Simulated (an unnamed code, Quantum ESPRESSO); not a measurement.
# Thickness dependence of honeycomb BeS, part 4 of 8

Wanted: polarisability and band edges of honeycomb BeS, layer by layer.

Quantum ESPRESSO 7.5; plane-wave DFT, PBEsol, GBRV ultrasoft pseudopotentials; geometry by the unnamed code with PAW datasets.

So far. Step 6 (Electrostatic potential, 1 layer): The slope in the vacuum is 0.100 eV/Å for an applied 0.10 V/Å, as it should be. Step 7 (Bands along a path, 1 layer: no field): Along this path the valence top lies at K and the conduction bottom at M.

### 9. Relaxation with the unnamed code, 2 layers

Level of this step: plane-wave DFT, PBE-D3(BJ), unnamed-code PAW (unnamed code).

System of this step: honeycomb BeS, 2 layers, AA' stacking. The cell holds 4 atoms: 2 S and 2 Be. Cell: a = 3.460 Å, b = 3.460 Å, c = 20.300 Å, α = 90.0°, β = 90.0°, γ = 120.0°. It derives from BeS. Vacuum lies along c.

The input, input.yaml:

```yaml
crystal:
  lattice:
    - [3.46, 0.0, 0.0]
    - [-1.73, 2.9964478971, 0.0]
    - [0.0, 0.0, 20.3]
  atoms:
    - { symbol: S, position: [0.6666666667, 0.3333333333, 0.4187192118] }
    - { symbol: Be, position: [0.3333333333, 0.6666666667, 0.4187192118] }
    - { symbol: S, position: [0.3333333333, 0.6666666667, 0.5812807882] }
    - { symbol: Be, position: [0.6666666667, 0.3333333333, 0.5812807882] }
kpoints:
  mp_grid: { grid: [12, 12, 1] }
hamiltonian:
  xc: pbe
  dispersion: d3bj
scf:
  occupations: { method: fermi_dirac, width: 0.05 }
  convergence: { dr2_threshold: 1.0e-08 }
efield:
  axis: 3
  dipole_correction: true
  ramp_position: 0.97
  ramp_width: 0.04
relax:
  f_tol: 0.01
  cell: { fix: [c, alpha, beta] }
output:
  write_potential: true
  write_density: true
  volumetric_format: npy
```

Started as:

```sh
$ dft run input.yaml --threads 2 --pin off --max-ram 4096MiB --backend cpu --events-out ev --progress --plain --runs-dir out
```

Numbers of over 12 decimals in the logs are rounded to 6 here.

The log of the run:

```text
[...]
Crystal: 4 atoms, lattice volume = 210.465 Å³
Basis set: ecut = 420 eV, 4081 PW (Γ), exchange–correlation on 48×48×288 points (8 copies of the dense FFT grid, shifted against one another)
Bands: 12, of which v1, the nominal top of the filled ones, is band 8 counted from 1 (7 counted from 0)
Symmetry: 6 space group operations
k-points: 19 of 144 (time reversal used)
[...]
SCF iter   1: F=—  HF=-1993.820416 eV  |F-HF|=—  |Δ(HF+E_count)|=         —  Δρ=9.83e-4  dr2=1.07e-2  ethr=1.77e-3  p=-0.000 e·Å  D=-1.51e-4 V/Å  ΔV_dip=0.00 eV  dr2_dipole=4.95e-8  V_vac-E_F(+/−)=3.85/3.85 eV  ⟨swp⟩=10.1  Hψ=2085  notcnv=0
[...]
SCF iter   8: F=-1993.819420 eV  HF=-1993.819420 eV  |F-HF|=2.59e-9  |Δ(HF+E_count)|=   3.17e-8  Δρ=7.53e-7  dr2=8.92e-10  ethr=6.25e-11  p=0.000 e·Å  D=5.55e-7 V/Å  ΔV_dip=-0.00 eV  dr2_dipole=1.80e-12  V_vac-E_F(+/−)=4.27/4.27 eV  ⟨swp⟩=8.9  Hψ=1434  notcnv=0
SCF 1 converged in 8 iterations: F = -1993.819420 eV  dr2 = 8.92e-10
[...]
relax step   1: F+E_penalty+E_count = -1993.81942036 eV  Δ(F+E_penalty+E_count) = +0.000e0 eV  max|allowed force component| = 1.879e-1 eV/Å  Δτ_max = 0.0000 Å  P = -0.343 GPa  Ω = 210.465 Å³  fix = [c, alpha, beta]  reactions: c -0.128 GPa  (8 SCF iters, accepted)
Crystal: 4 atoms, lattice volume = 209.584 Å³
Basis set: ecut = 420 eV, 4063 PW (Γ), exchange–correlation on 48×48×288 points (8 copies of the dense FFT grid, shifted against one another)
[...]
SCF iter   8: F=-1993.841494 eV  HF=-1993.841494 eV  |F-HF|=2.35e-9  |Δ(HF+E_count)|=  8.98e-11  Δρ=1.53e-6  dr2=5.39e-9  ethr=6.25e-11  p=-0.000 e·Å  D=-6.76e-6 V/Å  ΔV_dip=0.00 eV  dr2_dipole=6.94e-10  V_vac-E_F(+/−)=4.27/4.27 eV  ⟨swp⟩=7.3  Hψ=1581  notcnv=0
SCF 2 converged in 8 iterations: F = -1993.841494 eV  dr2 = 5.39e-9
[...]
relax step   2: F+E_penalty+E_count = -1993.84149415 eV  Δ(F+E_penalty+E_count) = -2.207e-2 eV  max|allowed force component| = 3.520e-1 eV/Å  Δτ_max = 0.1949 Å  P = +0.122 GPa  Ω = 209.584 Å³  energy of the carried Pulay correction = +1.611e-5 eV  fix = [c, alpha, beta]  reactions: c +0.158 GPa  (8 SCF iters, accepted)
Crystal: 4 atoms, lattice volume = 208.502 Å³
[...]
SCF iter   8: F=-1993.950732 eV  HF=-1993.950732 eV  |F-HF|=9.44e-10  |Δ(HF+E_count)|=   1.64e-7  Δρ=7.63e-7  dr2=2.37e-9  ethr=6.25e-11  p=-0.000 e·Å  D=-1.83e-6 V/Å  ΔV_dip=0.00 eV  dr2_dipole=4.90e-10  V_vac-E_F(+/−)=4.40/4.40 eV  ⟨swp⟩=8.0  Hψ=1616  notcnv=0
SCF 3 converged in 8 iterations: F = -1993.950732 eV  dr2 = 2.37e-9
[...]
relax step   3: F+E_penalty+E_count = -1993.95073185 eV  Δ(F+E_penalty+E_count) = -1.092e-1 eV  max|allowed force component| = 4.387e-1 eV/Å  Δτ_max = 0.1945 Å  P = +0.299 GPa  Ω = 208.502 Å³  energy of the carried Pulay correction = +3.598e-5 eV  fix = [c, alpha, beta]  reactions: c -0.167 GPa  (8 SCF iters, accepted)
[...]
relax step   4: F+E_penalty+E_count = -1994.13805764 eV  Δ(F+E_penalty+E_count) = -1.873e-1 eV  max|allowed force component| = 6.223e-1 eV/Å  Δτ_max = 0.1947 Å  P = +0.236 GPa  Ω = 207.968 Å³  energy of the carried Pulay correction = +4.584e-5 eV  fix = [c, alpha, beta]  reactions: c -0.520 GPa  (8 SCF iters, accepted)
[...]
relax step   5: F+E_penalty+E_count = -1994.32326327 eV  Δ(F+E_penalty+E_count) = -1.852e-1 eV  max|allowed force component| = 5.349e-1 eV/Å  Δτ_max = 0.1948 Å  P = +0.410 GPa  Ω = 209.783 Å³  energy of the carried Pulay correction = +1.246e-5 eV  fix = [c, alpha, beta]  reactions: c +0.560 GPa  (9 SCF iters, accepted)
[...]
relax step   6: F+E_penalty+E_count = -1994.30587486 eV  Δ(F+E_penalty+E_count) = +1.739e-2 eV  max|allowed force component| = 7.042e-1 eV/Å  Δτ_max = 0.1946 Å  P = -0.489 GPa  Ω = 209.962 Å³  energy of the carried Pulay correction = +9.186e-6 eV  fix = [c, alpha, beta]  (9 SCF iters, rejected (line search))
[...]
relax step   7: F+E_penalty+E_count = -1994.36374428 eV  Δ(F+E_penalty+E_count) = -4.048e-2 eV  max|allowed force component| = 3.692e-1 eV/Å  Δτ_max = 0.0841 Å  P = -0.648 GPa  Ω = 209.459 Å³  energy of the carried Pulay correction = +1.839e-5 eV  fix = [c, alpha, beta]  reactions: c -1.034 GPa  (9 SCF iters, accepted)
[...]
relax step   8: F+E_penalty+E_count = -1994.38850390 eV  Δ(F+E_penalty+E_count) = -2.476e-2 eV  max|allowed force component| = 2.664e-2 eV/Å  Δτ_max = 0.0451 Å  P = -0.023 GPa  Ω = 208.163 Å³  energy of the carried Pulay correction = +4.223e-5 eV  fix = [c, alpha, beta]  reactions: c +0.038 GPa  (9 SCF iters, accepted)
[...]
relax step   9: F+E_penalty+E_count = -1994.38872051 eV  Δ(F+E_penalty+E_count) = -2.166e-4 eV  max|allowed force component| = 6.119e-4 eV/Å  Δτ_max = 0.0030 Å  P = -0.006 GPa  Ω = 207.718 Å³  energy of the carried Pulay correction = +5.045e-5 eV  fix = [c, alpha, beta]  reactions: c -0.002 GPa  (6 SCF iters, accepted)
[...]
SCF iter   3: F=-1994.388674 eV  HF=-1994.388674 eV  |F-HF|=1.67e-9  |Δ(HF+E_count)|=  1.95e-10  Δρ=1.20e-6  dr2=1.83e-9  ethr=5.35e-11  p=0.000 e·Å  D=4.31e-6 V/Å  ΔV_dip=-0.00 eV  dr2_dipole=2.41e-10  V_vac-E_F(+/−)=4.56/4.56 eV  ⟨swp⟩=7.2  Hψ=1531  notcnv=0
SCF 10 converged in 3 iterations: F = -1994.388674 eV  dr2 = 1.83e-9
relax step  10: F+E_penalty+E_count = -1994.38867400 eV  Δ(F+E_penalty+E_count) = +4.651e-5 eV  max|allowed force component| = 6.218e-4 eV/Å  Δτ_max = 0.0000 Å  P = -0.006 GPa  Ω = 207.718 Å³  fix = [c, alpha, beta]  reactions: c -0.001 GPa  stress off target by 8.28e-3 GPa on what of the cell is left free  SCF on the basis re-selected at this cell (its energy is not comparable with the rows above)  (3 SCF iters)
[...]
SCF converged after 3 iterations
Free energy (F): -1994.388674 eV
[...]
Internal energy: -1994.388674 eV  (E = F + TS)
E sigma→0 (E₀):  -1994.388674 eV
Fermi energy:    -1.392265 eV
Dipole field:    D = -0.000016 V/Å  (p = -0.000019 e·Å, saw-weighted, corrected)
Work function:   Φ+ = 4.5643 eV   Φ− = 4.5639 eV
[...]
--- Forces (eV/Å), atoms counted from 1 ---
  atom   1  S      0.00000000    -0.00000000    -0.00054526
  atom   2  Be     0.00000000    -0.00000000    -0.00008674
  atom   3  S      0.00000000     0.00000000     0.00062522
  atom   4  Be     0.00000000     0.00000000     0.00002043
  max |Σ_I F_I| component: 1.37e-5 eV/Å
--- Stress (GPa, compression-positive) ---
       -0.008280       0.000000       0.000000
        0.000000      -0.008280       0.000000
        0.000000       0.000000      -0.001484
  P = ⅓ Tr σ = -0.0060 GPa (-0.060 kbar)
--- Band table (eV; the first three rows and the last of 19) ---
  k-point 0: bands = [... 4 lower, -4.4481, -4.1584, -3.2621, -3.2621, 2.1220, 2.4171, 2.6360, 2.6360]
  k-point 1: bands = [... 4 lower, -4.5996, -3.9671, -3.6691, -3.3551, 2.2144, 2.3748, 2.7103, 2.8070]
  k-point 2: bands = [... 4 lower, -4.9588, -4.6168, -3.8503, -3.6012, 1.9512, 2.5254, 2.6033, 3.1771]
  k-point 18: bands = [... 4 lower, -7.5260, -6.2951, -4.9210, -4.9210, 2.1796, 3.2384, 3.2384, 5.8882]
--- Relaxed structure (9 steps of the walk, 8 accepted, 1 SCFs on fresh bases) ---
[...]
cell:  # Å, volume = 207.7180 Å³
    - [3.437350, 0, 0]
    - [-1.718675, 2.976833, 0]
    - [0, 0, 20.3]
  atoms:
    - { symbol: S, position: [0.666667, 0.333333, 0.430951] }
    - { symbol: Be, position: [0.333333, 0.666667, 0.461542] }
    - { symbol: S, position: [0.333333, 0.666667, 0.569049] }
    - { symbol: Be, position: [0.666667, 0.333333, 0.538458] }
```

Elapsed: 25 s, on 2 threads of Arm Neoverse V1, shared host; peak memory 0.39 GiB; 48 s of CPU time.

Relaxation path:

```
step  energy less that of the first step (eV)  largest force component (eV/Å)  pressure (GPa)  volume (Å³)
   1                                   0.0000                          0.1879           -0.34       210.46
   2                                  -0.0221                          0.3520            0.12       209.58
   3                                  -0.1313                          0.4387            0.30       208.50
   4                                  -0.3186                          0.6223            0.24       207.97
   5                                  -0.5038                          0.5349            0.41       209.78
   6                                  -0.4865                          0.7042           -0.49       209.96
   7                                  -0.5443                          0.3692           -0.65       209.46
   8                                  -0.5691                          0.0266           -0.02       208.16
   9                                  -0.5693                          0.0006           -0.01       207.72
 10*                                  -0.5693                          0.0006           -0.01       207.72
```

Relaxation steps marked * repeat the geometry before them on a plane-wave basis chosen anew for their cell, so energy and pressure can jump there. Relaxation step 6 was tried and not accepted.

```
cell as run  before  after  change
      a (Å)   3.460  3.437  -0.7 %
      b (Å)   3.460  3.437  -0.7 %
```

The atoms that moved most (Å, along periodic axes as changes of fractional coordinates times the final cell, across vacuum about the mean position):

```
atom     dx     dy      dz  length
 Be2  0.000  0.000   0.869   0.869
 Be4  0.000  0.000  -0.869   0.869
  S3  0.000  0.000  -0.248   0.248
  S1  0.000  0.000   0.248   0.248
```

The relaxed structure:

```xyz
4
Lattice="3.4374 0.0000 0.0000 -1.7187 2.9768 0.0000 0.0000 0.0000 20.3000" Properties=species:S:1:pos:R:3
S     1.7187    0.9923    8.7483
Be    0.0000    1.9846    9.3693
S     0.0000    1.9846   11.5517
Be    1.7187    0.9923   10.9307
```

Numbers from this step:

```
free energy                                                      : -1994.3887 eV
Fermi energy                                                     : -1.392 eV
gap by band count                                                : 3.749 eV
dipole along the normal                                          : -1.86e-5 e·Å
vacuum level at the upper face over a Fermi level inside the gap : 4.564 eV
vacuum level at the lower face over a Fermi level inside the gap : 4.564 eV
```

### 10. SCF with pw.x, 2 layers: no field

Level of this step: plane-wave DFT, PBEsol, GBRV ultrasoft pseudopotentials (Quantum ESPRESSO 7.5).

The input, n2.f0.in:

```
&control
  prefix = 'n2.f0'
  outdir = './out'
  pseudo_dir = './pseudo'
  calculation = 'scf'
  tprnfor = .true.
  tefield = .true.
  dipfield = .true.
/
&system
  ibrav = 0
  nat = 4
  ntyp = 2
  ecutwfc = 40
  ecutrho = 200
  occupations = 'smearing'
  smearing = 'fd'
  degauss = 0.004
  edir = 3
  emaxpos = 0.97
  eopreg = 0.04
  eamp = 0.0
  nbnd = 14
/
&electrons
  conv_thr = 1e-09
  mixing_beta = 0.4
  electron_maxstep = 120
  mixing_mode = 'plain'
/
ATOMIC_SPECIES
  S   32.0600  s_pbesol_v1.4.uspp.F.UPF
  Be  9.0122  be_pbesol_v1.4.uspp.F.UPF
CELL_PARAMETERS angstrom
  3.43735012071650 0.00000000000000 -0.00000000000000
  -1.71867506035825 2.97683252624200 0.00000000000000
  -0.00000000000000 0.00000000000000 20.30000000000000
ATOMIC_POSITIONS crystal
  S   0.666666666667 0.333333333333 0.430950787861
  Be  0.333333333333 0.666666666667 0.461541719948
  S   0.333333333333 0.666666666667 0.569049128281
  Be  0.666666666667 0.333333333333 0.538458363909
K_POINTS automatic
  12 12 1 0 0 0
```

Started as:

```sh
$ OMP_NUM_THREADS=1 mpirun -n 2 pw.x -nk 2 -in n2.f0.in > n2.f0.out
```

The log of the run:

```text
[banner, memory and clock lines left out]
Program PWSCF v.7.5 starts
[...]
number of electrons       =        20.00
     number of Kohn-Sham states=           14
     kinetic-energy cutoff     =      40.0000  Ry
     charge density cutoff     =     200.0000  Ry
[...]
number of k points=    74  Fermi-Dirac smearing, width (Ry)=  0.0040
[...]
Dense  grid:    66983 G-vectors     FFT dimensions: (  30,  30, 180)
[...]
negative rho (up, down):  1.223E-04 0.000E+00
[...]
Starting wfcs are   18 randomized atomic wfcs
[...]
negative rho (up, down):  1.136E-04 0.000E+00
[...]
estimated scf accuracy    <       0.10718984 Ry
[...]
negative rho (up, down):  1.146E-04 0.000E+00
[...]
estimated scf accuracy    <       0.01774137 Ry
[...]
negative rho (up, down):  1.154E-04 0.000E+00
[...]
estimated scf accuracy    <       0.00256975 Ry
[...]
negative rho (up, down):  1.177E-04 0.000E+00
[...]
estimated scf accuracy    <       0.00025965 Ry
[...]
negative rho (up, down):  1.187E-04 0.000E+00
[...]
estimated scf accuracy    <       0.00002614 Ry
[...]
negative rho (up, down):  1.198E-04 0.000E+00
[...]
estimated scf accuracy    <       0.00000949 Ry
[...]
negative rho (up, down):  1.202E-04 0.000E+00
[...]
estimated scf accuracy    <       0.00001226 Ry
[...]
negative rho (up, down):  1.204E-04 0.000E+00
[...]
estimated scf accuracy    <       0.00000053 Ry
[...]
negative rho (up, down):  1.206E-04 0.000E+00
[...]
estimated scf accuracy    <       0.00000002 Ry
[...]
negative rho (up, down):  1.207E-04 0.000E+00
[...]
estimated scf accuracy    <       0.00000005 Ry
[...]
negative rho (up, down):  1.207E-04 0.000E+00
[...]
estimated scf accuracy    <          3.9E-09 Ry
[...]
negative rho (up, down):  1.207E-04 0.000E+00
[...]
Total length         36.8270 bohr
[...]
estimated scf accuracy    <          1.1E-09 Ry
[...]
negative rho (up, down):  1.208E-04 0.000E+00
[...]
Computed dipole along edir(3) :
        Dipole                0.0000 Ry au,          0.0000 Debye
        Dipole field          0.0000 Ry au,
        Potential amp.       -0.0000 Ry
        Total length         36.8270 bohr
[...]
the Fermi energy is    -2.0036 ev
!    total energy              =    -104.50754022 Ry
     estimated scf accuracy    <          6.5E-10 Ry
     smearing contrib. (-TS)   =      -0.00000000 Ry
     internal energy E=F+TS    =    -104.50754022 Ry
[...]
one-electron contribution =    -567.07206589 Ry
     hartree contribution      =     276.43445335 Ry
     xc contribution           =     -26.68982397 Ry
     ewald contribution        =     212.81989629 Ry
     electric field correction =       0.00000000 Ry
     convergence has been achieved in  13 iterations
     negative rho (up, down):  1.208E-04 0.000E+00
[...]
Total force =     0.000223     Total SCF correction =     0.000090
[...]
```

Numbers from this step:

| Quantity | Value |
| --- | --- |
| free energy | -1421.8975 eV |
| Fermi energy | -2.004 eV |
| dipole along the normal | 0 e·Å |
| valence top, on the run's zero | -3.231 eV |
| conduction bottom, on the run's zero | 0.3837 eV |
| gap by band count | 3.615 eV |

### 11. Electrostatic potential, 2 layers

The input, n2.f0.pot.in:

```
&inputpp
  prefix = 'n2.f0'
  outdir = './out'
  filplot = 'n2.f0.pot.dat'
  plot_num = 11
/
```

Started as:

```sh
$ OMP_NUM_THREADS=1 mpirun -n 2 pp.x -in n2.f0.pot.in > n2.f0.pot.out
```

Read from the output:

| Quantity | Value |
| --- | --- |
| slope of the potential above | 1.32e-5 eV/Å |
| upper vacuum line continued to the top atoms, over the valence top | 6.447 eV |
| slope of the potential below | -9.48e-6 eV/Å |
| lower vacuum line continued to the bottom atoms, over the valence top | 6.447 eV |
| vacuum level at the upper face over the valence top of the mesh | 6.447 eV |
| vacuum level at the lower face over the valence top of the mesh | 6.447 eV |

### 12. Ground state, 2 layers: field 0.1 V/Å

n2.f1.in is the input of step 10 with these lines changed:

```diff
@@ -1,3 +1,3 @@
 &control
-  prefix = 'n2.f0'
+  prefix = 'n2.f1'
   outdir = './out'
@@ -21,3 +21,3 @@
   eopreg = 0.04
-  eamp = 0.0
+  eamp = 0.00194469
   nbnd = 14
@@ -29,2 +29,3 @@
   mixing_mode = 'plain'
+  startingpot = 'file'
 /
```

Started as:

```sh
$ cp -r out/n2.f0.save out/n2.f1.save
$ OMP_NUM_THREADS=1 mpirun -n 2 pw.x -nk 2 -in n2.f1.in > n2.f1.out
```

The log of the run:

```text
[banner, memory and clock lines left out]
Program PWSCF v.7.5 starts
[...]
number of electrons       =        20.00
     number of Kohn-Sham states=           14
     kinetic-energy cutoff     =      40.0000  Ry
     charge density cutoff     =     200.0000  Ry
[...]
number of k points=    74  Fermi-Dirac smearing, width (Ry)=  0.0040
[...]
Dense  grid:    66983 G-vectors     FFT dimensions: (  30,  30, 180)
[...]
The initial density is read from file :
[...]
negative rho (up, down):  1.208E-04 0.000E+00
[...]
Starting wfcs are   18 randomized atomic wfcs
[...]
negative rho (up, down):  1.205E-04 0.000E+00
[...]
estimated scf accuracy    <       0.00241580 Ry
[...]
negative rho (up, down):  1.204E-04 0.000E+00
[...]
estimated scf accuracy    <       0.00405538 Ry
[...]
negative rho (up, down):  1.205E-04 0.000E+00
[...]
estimated scf accuracy    <       0.00001419 Ry
[...]
negative rho (up, down):  1.206E-04 0.000E+00
[...]
estimated scf accuracy    <       0.00000147 Ry
[...]
negative rho (up, down):  1.207E-04 0.000E+00
[...]
estimated scf accuracy    <       0.00000019 Ry
[...]
negative rho (up, down):  1.207E-04 0.000E+00
[...]
estimated scf accuracy    <       0.00000002 Ry
[...]
negative rho (up, down):  1.207E-04 0.000E+00
[...]
estimated scf accuracy    <          1.0E-09 Ry
[...]
negative rho (up, down):  1.207E-04 0.000E+00
[...]
estimated scf accuracy    <          1.4E-09 Ry
[...]
negative rho (up, down):  1.207E-04 0.000E+00
[...]
Computed dipole along edir(3) :
        Dipole                0.0490 Ry au,          0.1246 Debye
        Dipole field          0.0004 Ry au,
        E field amplitude [Ha a.u.]:  1.9447E-03
        Potential amp.        0.1109 Ry
        Total length         36.8270 bohr
[...]
the Fermi energy is    -1.9900 ev
!    total energy              =    -104.50763552 Ry
     estimated scf accuracy    <          4.6E-11 Ry
     smearing contrib. (-TS)   =      -0.00000000 Ry
     internal energy E=F+TS    =    -104.50763552 Ry
[...]
one-electron contribution =    -567.07122392 Ry
     hartree contribution      =     276.43365856 Ry
     xc contribution           =     -26.68979738 Ry
     ewald contribution        =     212.81989629 Ry
     electric field correction =      -0.00016908 Ry
     convergence has been achieved in   9 iterations
     negative rho (up, down):  1.207E-04 0.000E+00
[...]
Total force =     0.001857     Total SCF correction =     0.000014
[...]
```

This step gave:

* free energy: -1421.8988 eV
* Fermi energy: -1.99 eV
* dipole along the normal: 0.02594 e·Å
* valence top, on the run's zero: -3.216 eV
* conduction bottom, on the run's zero: 0.3989 eV

### 13. Electrostatic potential, 2 layers

The input, n2.f1.pot.in:

```
&inputpp
  prefix = 'n2.f1'
  outdir = './out'
  filplot = 'n2.f1.pot.dat'
  plot_num = 11
/
```

Started as:

```sh
$ OMP_NUM_THREADS=1 mpirun -n 2 pp.x -in n2.f1.pot.in > n2.f1.pot.out
```

This step gave:

- slope of the potential above: 0.1000 eV/Å
- upper vacuum line continued to the top atoms, over the valence top: 6.358 eV
- slope of the potential below: 0.09999 eV/Å
- lower vacuum line continued to the bottom atoms, over the valence top: 6.536 eV

The slope in the vacuum is 0.100 eV/Å for an applied 0.10 V/Å, as it should be.

(Part 4 of 8 ends here.)

[Logs are printed without paths, hosts, clocks, repeated set-up lines and the standing remarks that a program may print on its own settings, such as how far it seeks lower states.]

[Hosts, paths, dates, database ids (printed as entryN), source tags and the programs' standing remarks are cut or masked in the printed files.]

[Maps of the electrostatic potential energy from the unnamed code leave out the sawtooth potential of an applied field or a dipole correction, so their vacuum need not be flat; planar profiles and work functions include it.]
